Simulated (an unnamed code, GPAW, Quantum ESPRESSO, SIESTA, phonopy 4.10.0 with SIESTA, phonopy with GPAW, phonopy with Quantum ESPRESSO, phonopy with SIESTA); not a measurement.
# Sr3Ti (Fm-3m): frozen phonons in the unit cell, part 3 of 3

Wanted: relaxed cell and Γ modes of Sr3Ti (Fm-3m), from more than one program.

Quantum ESPRESSO 7.5; DFT LDA, scalar-relativistic, plane waves, JTH PAW pseudopotentials (first level; the others are named where they enter).

So far, highest optical zone-centre mode (no LO-TO term) (cm⁻¹): step 5 (force constants by phonopy, Quantum ESPRESSO LDA (own cell)) 129; step 8 (from forces to phonons, GPAW LDA (own cell)) 129; step 11 (force constants by phonopy, SIESTA LDA DZP) 179.

The structure was built from a prototype and need not be the compound's stable phase.

**14. Force constants by phonopy, SIESTA LDA SZP**

Level of this step: DFT LDA, numerical atomic orbitals (SZP), PseudoDojo norm-conserving pseudopotentials converted to PSML (phonopy 4.10.0 with SIESTA).

Input file phonons.py:

```python
import numpy as np
import phonopy

ph = phonopy.load('phonopy_disp.yaml', produce_fc=False, is_nac=False)
f = np.load('forces.npy')
ph.forces = f - f.mean(axis=1, keepdims=True)
ph.produce_force_constants()
ph.symmetrize_force_constants()
ph.run_qpoints([[0, 0, 0]])
print('THz', np.round(ph.qpoints.frequencies[0], 3))
ph.set_irreps([0, 0, 0], degeneracy_tolerance=0.05)
ph.show_irreps()
```

Launch:

```sh
> python phonons.py
```

What it wrote:

```text
THz [-0.     0.     0.     4.305  4.305  4.305  4.691  4.691  4.691  5.311
  5.311  5.311]

-------------------------------
  Irreducible representations
-------------------------------
q-point: [0. 0. 0.]
Point group: m-3m
Point group at q-point: m-3m

Original rotation matrices:

     1         2         3         4         5         6
 --------  --------  --------  --------  --------  --------
  1  0  0  -1  0  0   1  1  1  -1 -1 -1   0  1  0   0 -1  0
  0  1  0   0 -1  0   0  0 -1   0  0  1   1  0  0  -1  0  0
  0  0  1   0  0 -1  -1  0  0   1  0  0  -1 -1 -1   1  1  1

     7         8         9        10        11        12
 --------  --------  --------  --------  --------  --------
[...]
13        14        15        16        17        18
 --------  --------  --------  --------  --------  --------
[...]
37        38        39        40        41        42
[...]
43        44        45        46        47        48
[...]
Transformation matrix:

-0.500  0.000 -0.500
 0.000  0.500  0.500
 0.500  0.500  0.000
[...]
C4^2       sgh       C2        sgd       C3        S6
[...]
C2        sgd       C3        S6        C4        S4
[...]
C3        S6        C2        sgd       C3        S6
[...]
C4        S4        C3        S6        C4        S4
[...]
C3        S6        C2        sgd       C3        S6
 --------  --------  --------  --------  --------  --------
[...]
C2        sgd       C3        S6        C4        S4
 --------  --------  --------  --------  --------  --------
[...]
0  0 -1   0  0  1   0  0 -1   0  0  1   0  0 -1   0  0  1
  0 -1  0   0  1  0  -1  0  0   1  0  0   0  1  0   0 -1  0

Character table:

  1 (  -0.000): T1u
    ( 3,   0.0) ( 3, 180.0) ( 1,   0.0) ( 1, 180.0) ( 1, 180.0) ( 1,   0.0)
    ( 1,   0.0) ( 1, 180.0) ( 1, 180.0) ( 1,   0.0) ( 1, 180.0) ( 1,   0.0)
    ( 1, 180.0) ( 1,   0.0) ( 1, 180.0) ( 1,   0.0) ( 0,   0.0) ( 0,   0.0)
[...]
4 (   4.305): T1u
[...]
7 (   4.691): T2g
[...]
10 (   5.311): T1u
[...]
( 0,   0.0) ( 0,   0.0) ( 1, 180.0) ( 1,   0.0) ( 0,   0.0) ( 0,   0.0)
    ( 1, 180.0) ( 1,   0.0) ( 0,   0.0) ( 0,   0.0) ( 1,   0.0) ( 1, 180.0)
```

Worked out from the results:

```
highest optical zone-centre mode (no LO-TO term) : 177.1 cm⁻¹
lowest optical zone-centre mode                  : 143.6 cm⁻¹
```

No LO-TO term; unit eigenvectors of the mass-weighted matrix. Modes at Γ, with each element's share of the kinetic energy:

```tsv
mode	frequency (cm⁻¹)	symmetry	Ti %	Sr %
1	0.0	T1u	15	85
2	0.0	T1u	15	85
3	0.0	T1u	15	85
4	143.6	T1u	43	57
5	143.6	T1u	43	57
6	143.6	T1u	43	57
7	156.5	T2g	0	100
8	156.5	T2g	0	100
9	156.5	T2g	0	100
10	177.1	T1u	42	58
11	177.1	T1u	42	58
12	177.1	T1u	42	58
```

The highest optical mode goes from 129 cm⁻¹ in the first level to 177 cm⁻¹ in the same cell.

**15. The two compared: Quantum ESPRESSO LDA JTH PAW 40 (own cell) and SIESTA LDA SZP**

The SIESTA run has an energy shift of 0.01 Ry.

Worked out from the results:

| Property | Result |
| --- | --- |
| root-mean-square difference | 53.45 cm⁻¹ |
| largest difference | 56.17 cm⁻¹ |

Optical modes, paired by symmetry label. Frequencies side by side, by row:

```tsv
q (reciprocal lattice)	mode	Quantum ESPRESSO LDA JTH PAW 40 (own cell) (cm⁻¹)	SIESTA LDA SZP (cm⁻¹)
0 0 0	4	87.43	143.6
0 0 0	5	87.43	143.6
0 0 0	6	87.43	143.6
0 0 0	7	101.1	156.5
0 0 0	8	101.1	156.5
0 0 0	9	101.1	156.5
0 0 0	10	128.6	177.1
0 0 0	11	128.6	177.1
0 0 0	12	128.6	177.1
```

The largest difference on the solved modes is 56.2 cm⁻¹, 44 % of the first level's highest frequency, on a mode that goes from 87 to 144 cm⁻¹. With one functional a miss of this size is no scatter between programs: it points to the atomic-orbital basis or the pseudopotentials of the second run.

**16. The ladder**

Results are set side by side.

Optical modes at the zone centre, no LO-TO term. Levels:

```tsv
level	volume (Å³/atom)	highest (cm⁻¹)	median (cm⁻¹)	lowest optical (cm⁻¹)	imaginary modes
Quantum ESPRESSO LDA JTH PAW 40 (own cell)	35.56	128.6	101.1	87.4	0
GPAW LDA 600 (own cell)	35.74	129	101.6	87.8	0
SIESTA LDA DZP	35.56	179.3	159.9	140.2	0
SIESTA LDA SZP	35.56	177.1	156.5	143.6	0
```

The highest mode spans 128.6 to 179.3 cm⁻¹ over the rows.

**17. Outcome**

```json
{
  "space group after relaxation": "Fm-3m",
  "highest and lowest optical mode, Quantum ESPRESSO LDA JTH PAW 40 (own cell)": "129 and 87 cm⁻¹",
  "highest and lowest optical mode, GPAW LDA 600 (own cell)": "129 and 88 cm⁻¹",
  "highest and lowest optical mode, SIESTA LDA DZP": "179 and 140 cm⁻¹",
  "highest and lowest optical mode, SIESTA LDA SZP": "177 and 144 cm⁻¹",
  "highest optical zone-centre mode (no LO-TO term) (first level)": "128.6 cm⁻¹"
}
```

**Reading.** With Quantum ESPRESSO LDA the optical modes of Sr3Ti at the zone centre run from 87 to 129 cm⁻¹, so it is stable at Γ. In the first level's cell, SIESTA LDA SZP misses Quantum ESPRESSO LDA JTH PAW 40 by 42 %, and SIESTA LDA DZP, the farthest, misses it by 42 % of its highest frequency (root mean square). Each in its own relaxed cell, GPAW LDA 600 misses Quantum ESPRESSO LDA JTH PAW 40 by 0.30 % of its highest frequency (root mean square). Of the further levels SIESTA LDA DZP and SIESTA LDA SZP stand closest, 2.4 % apart by the same measure, nearer to each other than either is to the first. The levels ran on unlike k meshes (10×10×10 and 8×8×8), which enters the differences in a metal. Where modes are paired by rank, a crossing of modes can hide larger changes than these shares show. No row of the table has an imaginary mode at the zone centre; other wavevectors were not solved. These are harmonic frequencies at zero temperature: anharmonic shifts and linewidths and thermal expansion are left out. In a metal the frequencies hang on the k mesh and the smearing, most of all near Kohn anomalies. The unnamed code's run uses PAW files made for PBE under another functional. The structure is a hypothetical one, built on a prototype. The electrons are smeared by 0.1 eV in the forces, which acts like an electron temperature; in a metal or semimetal, modes can move by several per cent with it and with the k mesh.

Wall times in the study that this comes from, which may hold more runs than are used here (LDA, Sr3Ti, 4 atoms), on shared hosts:

| program | run | k-mesh | cutoff | basis | supercell | hardware | wall time |
| --- | --- | --- | --- | --- | --- | --- | --- |
| unnamed code | SCF | 4×4×4 | 420 eV | – | – | 4 threads of Arm Neoverse V1 | 2 s |

[Host names and launcher messages were left out of these logs when they were recorded.]

[Logs are printed without paths, hosts, clocks, repeated set-up lines and the standing remarks that a program may print on its own settings, such as how far it seeks lower states.]

[Hosts, paths, dates, database ids (printed as entryN), source tags and the programs' standing remarks are cut or masked in the printed files.]
